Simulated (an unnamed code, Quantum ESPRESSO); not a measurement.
# Work function of Mg(0001), 4 layers, one monolayer of Zn on top sites, part 2 of 6

Wanted: work functions and the surface dipole of Mg(0001), 4 layers, one monolayer of Zn on top sites at several levels, with their cost.

Quantum ESPRESSO 7.5; plane-wave DFT, PBE, GBRV ultrasoft pseudopotentials; geometry and cross-check by the unnamed code with PAW datasets.

So far. Step 2 (Geometry from the unnamed code): The relaxation lowers the energy by 7 meV an atom. Held were the atoms numbered 1 and 2; the forces quoted are those on the free ones.

## 3. SCF with pw.x

The two faces differ, so the slab has a dipole. tefield with eamp = 0 and dipfield cancel the false field of the periodic images; the ramp (emaxpos, eopreg) must lie in the vacuum. pw.x drops all symmetry for this, which costs k-points.

Level of this step: plane-wave DFT, PBE, GBRV ultrasoft pseudopotentials (Quantum ESPRESSO 7.5).

scf.in reads:

```
&control
  prefix = 'scf'
  outdir = './out'
  pseudo_dir = './pseudo'
  calculation = 'scf'
  tprnfor = .true.
  tefield = .true.
  dipfield = .true.
/
&system
  ibrav = 0
  nat = 5
  ntyp = 2
  ecutwfc = 40
  ecutrho = 200
  occupations = 'smearing'
  smearing = 'mv'
  degauss = 0.02
  edir = 3
  emaxpos = 0.97
  eopreg = 0.04
  eamp = 0.0
/
&electrons
  conv_thr = 1e-07
  mixing_beta = 0.4
  electron_maxstep = 120
  mixing_mode = 'local-TF'
/
ATOMIC_SPECIES
  Mg  24.3050  mg_pbe_v1.4.uspp.F.UPF
  Zn  65.3800  zn_pbe_v1.uspp.F.UPF
CELL_PARAMETERS angstrom
  3.20999999997226 0.00000000000000 0.00000000000000
  1.60499999998613 2.77994154612402 0.00000000000000
  0.00000000000000 0.00000000000000 26.81956000000000
ATOMIC_POSITIONS crystal
  Mg  0.666666666667 0.666666666667 0.309475621500
  Mg  0.000000000000 0.000000000000 0.406662898300
  Mg  0.666666666667 0.666666666667 0.503122285299
  Mg  -0.000000000000 0.000000000000 0.599817211417
  Zn  0.000000000000 0.000000000000 0.705298118151
K_POINTS automatic
  12 12 1 0 0 0
```

On the command line:

```sh
OMP_NUM_THREADS=1 mpirun -n 4 pw.x -nk 4 -in scf.in > scf.out
```

The log of the run:

```text
Program PWSCF v.7.5 starts
[citation notice left out]

     Parallel version (MPI & OpenMP), running on       4 processor cores
     Number of MPI processes:                 4
     Threads/MPI process:                     1

     MPI processes distributed on     1 nodes
[...]
Current dimensions of program PWSCF are:
     Max number of different atomic species (ntypx) = 10
     Max number of k-points (npk) =  40000
     Max angular momentum in pseudopotentials (lmaxx) =  4
     Presently no symmetry can be used with electric field

     K-points division:     npool     =       4
     Subspace diagonalization in iterative solution of the eigenvalue problem:
     a serial algorithm will be used

     G-vector sticks info
     --------------------
     sticks:   dense  smooth     PW     G-vecs:    dense   smooth      PW
     Sum         511     409    139                77323    55093   10323

     Using Slab Decomposition

     bravais-lattice index     =            0
     lattice parameter (alat)  =       6.0660  a.u.
     unit-cell volume          =    1615.0611 (a.u.)^3
     number of atoms/cell      =            5
     number of atomic types    =            2
     number of electrons       =        60.00
     number of Kohn-Sham states=           36
     kinetic-energy cutoff     =      40.0000  Ry
     charge density cutoff     =     200.0000  Ry
     scf convergence threshold =      1.0E-07
     mixing beta               =       0.4000
     number of iterations used =            8  local-TF  mixing
     Exchange-correlation= SLA  PW   PBE  PBE
                           (   1   4   3   4   0   0   0)

     celldm(1)=   6.066021  celldm(2)=   0.000000  celldm(3)=   0.000000
     celldm(4)=   0.000000  celldm(5)=   0.000000  celldm(6)=   0.000000

     crystal axes: (cart. coord. in units of alat)
               a(1) = (   1.000000   0.000000   0.000000 )
               a(2) = (   0.500000   0.866025   0.000000 )
               a(3) = (   0.000000   0.000000   8.355003 )

     reciprocal axes: (cart. coord. in units 2 pi/alat)
               b(1) = (  1.000000 -0.577350  0.000000 )
               b(2) = (  0.000000  1.154701  0.000000 )
               b(3) = (  0.000000  0.000000  0.119689 )

     PseudoPot. # 1 for Mg read from file:
     ./pseudo/mg_pbe_v1.4.uspp.F.UPF
     Pseudo is Ultrasoft, Zval = 10.0
     Generated by new atomic code, or converted to UPF format
     Using radial grid of  821 points,  7 beta functions with:
                l(1) =   0
                l(2) =   0
                l(3) =   0
                l(4) =   1
                l(5) =   1
                l(6) =   2
                l(7) =   2
     Q(r) pseudized with  8 coefficients,  rinner =    1.200   1.200   1.200
                                                       1.200   1.200

     PseudoPot. # 2 for Zn read from file:
     ./pseudo/zn_pbe_v1.uspp.F.UPF
     Pseudo is Ultrasoft, Zval = 20.0
     Generated by new atomic code, or converted to UPF format
     Using radial grid of  943 points,  6 beta functions with:
                l(1) =   0
                l(2) =   0
                l(3) =   1
                l(4) =   1
                l(5) =   2
                l(6) =   2
     Q(r) pseudized with  8 coefficients,  rinner =    1.100   1.100   1.100
                                                       1.100   1.100

     atomic species   valence    mass     pseudopotential
     Mg               10.00    24.30500     Mg( 1.00)
     Zn               20.00    65.38000     Zn( 1.00)

     No symmetry found

   Cartesian axes

     site n.     atom                  positions (alat units)
         1        Mg     tau(   1) = (   1.0000000   0.5773503   2.5856698  )
         2        Mg     tau(   2) = (   0.0000000   0.0000000   3.3976698  )
         3        Mg     tau(   3) = (   1.0000000   0.5773503   4.2035883  )
         4        Mg     tau(   4) = (   0.0000000   0.0000000   5.0114747  )
         5        Zn     tau(   5) = (   0.0000000   0.0000000   5.8927680  )

     number of k points=    74  Marzari-Vanderbilt smearing, width (Ry)=  0.0200
                       cart. coord. in units 2pi/alat
        k(    1) = (   0.0000000   0.0000000   0.0000000), wk =   0.0138889
        k(    2) = (   0.0000000   0.0962250   0.0000000), wk =   0.0277778
        k(    3) = (   0.0000000   0.1924501   0.0000000), wk =   0.0277778
        k(    4) = (   0.0000000   0.2886751   0.0000000), wk =   0.0277778
        k(    5) = (   0.0000000   0.3849002   0.0000000), wk =   0.0277778
        k(    6) = (   0.0000000   0.4811252   0.0000000), wk =   0.0277778
        k(    7) = (   0.0000000  -0.5773503   0.0000000), wk =   0.0138889
        k(    8) = (   0.0833333  -0.0481125   0.0000000), wk =   0.0277778
        k(    9) = (   0.0833333   0.0481125   0.0000000), wk =   0.0277778
        k(   10) = (   0.0833333   0.1443376   0.0000000), wk =   0.0277778
[...]
k(   74) = (  -0.5000000  -0.2886751   0.0000000), wk =   0.0138889

     Dense  grid:    77323 G-vectors     FFT dimensions: (  27,  27, 240)

     Smooth grid:    55093 G-vectors     FFT dimensions: (  25,  25, 216)

     Initial potential from superposition of free atoms

     starting charge      58.7989, renormalised to      60.0000

     negative rho (up, down):  6.731E-04 0.000E+00

     Adding external electric field

     Computed dipole along edir(3) :
        Dipole               -5.1854 Ry au,        -13.1799 Debye
        Dipole field         -0.0403 Ry au,

        Potential amp.        3.9260 Ry
        Total length         48.6544 bohr

     Starting wfcs are   33 randomized atomic wfcs +    3 random wfcs

     Self-consistent Calculation

     iteration #  1     ecut=    40.00 Ry     beta= 0.40
     Davidson diagonalization with overlap
     ethr =  1.00E-02,  avg # of iterations = 11.4

     negative rho (up, down):  4.093E-01 0.000E+00

     Adding external electric field

     Computed dipole along edir(3) :
        Dipole               11.9012 Ry au,         30.2498 Debye
        Dipole field          0.0926 Ry au,

        Potential amp.       -9.0108 Ry
        Total length         48.6544 bohr

     total energy              =    -886.70096661 Ry
[...]
iteration # 14     ecut=    40.00 Ry     beta= 0.40
[...]
negative rho (up, down):  3.595E-01 0.000E+00

[...]
Dipole                0.5543 Ry au,          1.4088 Debye
[...]
total energy              =    -962.91045592 Ry
     estimated scf accuracy    <       0.41900516 Ry

[...]
iteration # 28     ecut=    40.00 Ry     beta= 0.40
[...]
negative rho (up, down):  1.325E-03 0.000E+00

[...]
Dipole               -0.0249 Ry au,         -0.0632 Debye
[...]
total energy              =    -962.77061808 Ry
     estimated scf accuracy    <       0.00002123 Ry

     iteration # 29     ecut=    40.00 Ry     beta= 0.40
[...]
negative rho (up, down):  7.661E-04 0.000E+00

[...]
Dipole               -0.0309 Ry au,         -0.0786 Debye
[...]
total energy              =    -962.77062099 Ry
     estimated scf accuracy    <       0.00002148 Ry

     iteration # 30     ecut=    40.00 Ry     beta= 0.40
[...]
negative rho (up, down):  6.545E-04 0.000E+00

[...]
Dipole               -0.0274 Ry au,         -0.0696 Debye
[...]
total energy              =    -962.77061787 Ry
     estimated scf accuracy    <       0.00000722 Ry

     iteration # 31     ecut=    40.00 Ry     beta= 0.40
[...]
negative rho (up, down):  5.308E-04 0.000E+00

[...]
Dipole               -0.0285 Ry au,         -0.0725 Debye
[...]
total energy              =    -962.77061533 Ry
     estimated scf accuracy    <       0.00005461 Ry

     iteration # 32     ecut=    40.00 Ry     beta= 0.40
[...]
negative rho (up, down):  2.872E-04 0.000E+00

[...]
Dipole               -0.0288 Ry au,         -0.0732 Debye
[...]
total energy              =    -962.77061561 Ry
     estimated scf accuracy    <       0.00001063 Ry

     iteration # 33     ecut=    40.00 Ry     beta= 0.40
[...]
negative rho (up, down):  2.839E-04 0.000E+00

[...]
Dipole               -0.0287 Ry au,         -0.0729 Debye
[...]
total energy              =    -962.77061632 Ry
     estimated scf accuracy    <       0.00000317 Ry

     iteration # 34     ecut=    40.00 Ry     beta= 0.40
[...]
negative rho (up, down):  2.695E-04 0.000E+00

[...]
Dipole               -0.0288 Ry au,         -0.0731 Debye
[...]
total energy              =    -962.77061635 Ry
     estimated scf accuracy    <       0.00000029 Ry

     iteration # 35     ecut=    40.00 Ry     beta= 0.40
[...]
negative rho (up, down):  2.595E-04 0.000E+00

[...]
Dipole               -0.0283 Ry au,         -0.0720 Debye
[...]
End of self-consistent calculation

          k = 0.0000 0.0000 0.0000 (  6811 PWs)   bands (ev):

  -125.0406 -79.2190 -79.1920 -79.1920 -75.3858 -75.2624 -75.1331 -75.1156
   -42.1760 -42.1313 -42.1313 -42.0351 -42.0186 -42.0186 -41.9101 -41.8896
   -41.8896 -41.8851 -41.8728 -41.8728  -6.1695  -5.9666  -5.9666  -5.8400
    -5.8400  -5.8319  -5.3707  -4.6240  -3.4045  -1.7299  -0.2007   1.6563
     3.2950   4.1811   4.9965   5.0792

          k = 0.0000 0.0962 0.0000 (  6851 PWs)   bands (ev):

  -125.0406 -79.2190 -79.1922 -79.1921 -75.3857 -75.2623 -75.1330 -75.1155
   -42.1759 -42.1328 -42.1317 -42.0350 -42.0201 -42.0190 -41.9098 -41.8913
   -41.8899 -41.8849 -41.8742 -41.8731  -6.1463  -5.9736  -5.9501  -5.8615
    -5.8427  -5.6922  -5.2379  -4.4944  -3.2735  -1.5965  -0.0705   1.7870
     3.4223   4.3135   5.1267   5.2084

          k = 0.0000 0.1925 0.0000 (  6863 PWs)   bands (ev):

  -125.0406 -79.2189 -79.1925 -79.1922 -75.3854 -75.2620 -75.1326 -75.1151
   -42.1754 -42.1369 -42.1327 -42.0344 -42.0242 -42.0200 -41.9090 -41.8956
   -41.8910 -41.8847 -41.8782 -41.8741  -6.1028  -5.9877  -5.9045  -5.9029
    -5.8498  -5.2850  -4.8351  -4.1013  -2.8802  -1.1983   0.3184   2.1721
     3.7976   4.7089   5.5081   5.5902

          k = 0.0000 0.2887 0.0000 (  6875 PWs)   bands (ev):

  -125.0405 -79.2189 -79.1929 -79.1923 -75.3850 -75.2616 -75.1322 -75.1147
   -42.1747 -42.1424 -42.1341 -42.0337 -42.0297 -42.0214 -41.9080 -41.9012
   -41.8924 -41.8848 -41.8833 -41.8755  -6.0925  -5.9808  -5.9504  -5.8597
    -5.8410  -4.6088  -4.1573  -3.4388  -2.2251  -0.5429   0.9608   2.7672
     4.3362   4.8519   5.3304   5.4451

          k = 0.0000 0.3849 0.0000 (  6904 PWs)   bands (ev):

  -125.0405 -79.2189 -79.1934 -79.1924 -75.3845 -75.2611 -75.1318 -75.1143
   -42.1740 -42.1479 -42.1355 -42.0353 -42.0329 -42.0228 -41.9077 -41.9064
   -41.8939 -41.8887 -41.8844 -41.8769  -6.1191  -6.0039  -5.9394  -5.8695
    -5.7761  -3.6709  -3.2093  -2.5093  -1.3141   0.3439   1.8459   2.5227
     3.1278   3.7808   3.9980   4.8565

          k = 0.0000 0.4811 0.0000 (  6930 PWs)   bands (ev):

  -125.0405 -79.2188 -79.1937 -79.1925 -75.3842 -75.2608 -75.1314 -75.1140
   -42.1735 -42.1519 -42.1365 -42.0394 -42.0324 -42.0238 -41.9111 -41.9066
   -41.8949 -41.8922 -41.8845 -41.8779  -6.1456  -6.0352  -5.9129  -5.8767
    -5.7276  -2.4813  -2.0070  -1.3299  -0.1866   0.5391   1.2742   1.6820
     1.9522   2.9104   3.0611   4.4711

[...]
the Fermi energy is     0.8386 ev

!    total energy              =    -962.77061638 Ry
     estimated scf accuracy    <          7.6E-09 Ry
     smearing contrib. (-TS)   =      -0.00134622 Ry
     internal energy E=F+TS    =    -962.76927016 Ry

     The total energy is F=E-TS. E is the sum of the following terms:
     one-electron contribution =   -3802.67709163 Ry
     hartree contribution      =    1883.95195261 Ry
     xc contribution           =    -109.48141517 Ry
     ewald contribution        =    1065.43727778 Ry
     electric field correction =       0.00000625 Ry

     convergence has been achieved in  35 iterations

     Forces acting on atoms (cartesian axes, Ry/au):

     atom    1 type  1   force =    -0.00000008   -0.00000006   -0.00108590
     atom    2 type  1   force =     0.00000014    0.00000014    0.00151856
     atom    3 type  1   force =     0.00000034    0.00000001   -0.00007571
     atom    4 type  1   force =     0.00000022    0.00000011   -0.00029223
     atom    5 type  2   force =    -0.00000061   -0.00000020   -0.00006472

     Total force =     0.001892     Total SCF correction =     0.000347
     SCF correction compared to forces is large: reduce conv_thr to get better values

[...]
=------------------------------------------------------------------------------=
   JOB DONE.
=------------------------------------------------------------------------------=
[key lines of the parts left out:]
Dipole field         -0.0002 Ry au,
```

Read from the output:

```
free energy             : -13099.1616 eV
Fermi energy            : 0.8386 eV
dipole along the normal : -0.01499 e·Å
```

Routines nest. By routine:

```csv
routine,calls
PWSCF,1
electrons,1
c_bands,35
cegterg,665
h_psi,3123
fftw,141516
vloc_psi,3123
sum_band,35
calbec,3864
add_vuspsi,3123
s_psi,3123
h_psi:calbec,3123
mix_rho,35
ffts,4235
```

The run needed 35 iterations to bring the estimated error under 1e-07 Ry; the largest force on any atom, held or free, is 0.04 eV/Å.

## 4. Electrostatic potential

The vacuum level is read from the electrostatic potential (plot_num = 11), averaged over planes.

pot.in reads:

```
&inputpp
  prefix = 'scf'
  outdir = './out'
  filplot = 'pot.dat'
  plot_num = 11
/
```

On the command line:

```sh
OMP_NUM_THREADS=1 mpirun -n 4 pp.x -in pot.in > pot.out
```

The log of the run:

```text
[banner, memory and clock lines left out]
Program POST-PROC v.7.5 starts

          URL

     ./out/scf.save/

     IMPORTANT: XC functional enforced from input :
     Exchange-correlation= PBE
                           (   1   4   3   4   0   0   0)
     Any further DFT definition will be discarded
     Please, verify this is what you really want

     negative rho (up, down):  2.595E-04 0.000E+00

     Adding external electric field

     Computed dipole along edir(3) :
        Dipole               -0.0283 Ry au,         -0.0720 Debye
        Dipole field         -0.0002 Ry au,

        Potential amp.        0.0215 Ry
        Total length         48.6544 bohr

     Calling punch_plot, plot_num =  11

     Adding external electric field

     Computed dipole along edir(3) :
        Dipole               -0.0283 Ry au,         -0.0720 Debye
        Dipole field         -0.0002 Ry au,

        Potential amp.        0.0215 Ry
        Total length         48.6544 bohr

     Writing data to file  pot.dat
     Message from routine chdens:
     namelist plot not found or invalid, exiting
```

Read from the output:

```
work function of the upper face                                       : 4.041 eV
slope of the potential above                                          : 3.13e-4 eV/Å
upper vacuum line continued to the top atoms, over the Fermi level    : 4.040 eV
work function of the lower face                                       : 3.737 eV
slope of the potential below                                          : -4.71e-4 eV/Å
lower vacuum line continued to the bottom atoms, over the Fermi level : 3.734 eV
```

Electrostatic potential energy of an electron, with the sawtooth; zero at the Fermi level. Table of potential energy, planar mean by z:

```
z (Å)  potential energy, planar mean (eV)
  0.0                                3.81
  0.5                                3.74
  1.0                                3.74
  1.5                                3.74
  2.0                                3.74
  2.5                                3.74
  3.0                                3.74
  3.5                                3.74
  4.0                                3.73
  4.5                                3.73
  5.0                                3.71
  5.5                                3.66
  6.0                                3.51
  6.5                                3.06
  7.0                                1.81
  7.5                               -1.23
  8.0                               -8.19
  8.5                               -9.56
  9.0                               -2.07
  9.5                               0.879
 10.0                              -0.311
 10.5                               -6.26
 11.0                               -10.5
 11.5                               -3.28
 12.0                               0.606
 12.5                               0.222
 13.0                               -4.78
 13.5                               -10.8
 14.0                               -4.60
 14.5                               0.265
 15.0                               0.600
 15.5                               -3.42
 16.0                               -10.7
 16.5                               -6.30
 17.0                             -0.0534
 17.5                                2.16
 18.0                               0.936
 18.5                               -5.90
 19.0                               -9.20
 19.5                               -3.35
 20.0                                1.93
 20.5                                3.41
 21.0                                3.85
 21.5                                3.99
 22.0                                4.02
 22.5                                4.04
 23.0                                4.04
 23.5                                4.04
 24.0                                4.04
 24.5                                4.04
 25.0                                4.04
 25.5                                4.04
 26.0                                4.04
 26.5                                3.90
```

Electrostatic potential energy in the ca plane at fractional y = 0.000, with atoms of Mg and Zn within 0.2 Å of it. With pseudopotentials it is smooth inside the atoms' cores, unlike the true potential.

Values in eV, 5 rows by 16 columns, each cell a mean:
```
 -5 -36  -8   1   1  -2 -33 -14  -6 -39  -8   3   4   4   4   4
  0  -4   0  -1  -3   0  -4  -1   1  -4   1   4   4   4   4   4
  1   0   1  -3  -5   1   0   1   3   1   3   4   4   4   4   4
 -1 -11  -2   0  -1   0 -10  -4   0 -12  -1   4   4   4   4   4
 -7 -46 -11   2   2  -3 -43 -19  -8 -47 -12   3   4   4   4   4
```
Columns run along c (16.0 Å, from fractional 0.35 to 0.95 of the cell; values clipped at the 3rd and 97th percentile), rows up along a (3.2 Å). Atoms in or near the plane, at fractional coordinates: Mg at (0.41, 0.00), Mg at (0.60, 0.00), Zn at (0.71, 0.00).

The vacuum is flat to 0.5 meV/Å, so its level is well defined. Inside the slab the curve depends on the local part of the pseudopotentials; only the vacuum level has a meaning of its own.

(Continued in part 3 of 6.)

[Logs are printed without paths, hosts, clocks, repeated set-up lines and the standing remarks that a program may print on its own settings, such as how far it seeks lower states.]

[Hosts, paths, dates, database ids (printed as entryN), source tags and the programs' standing remarks are cut or masked in the printed files.]

[Maps of the electrostatic potential energy from the unnamed code leave out the sawtooth potential of an applied field or a dipole correction, so their vacuum need not be flat; planar profiles and work functions include it.]
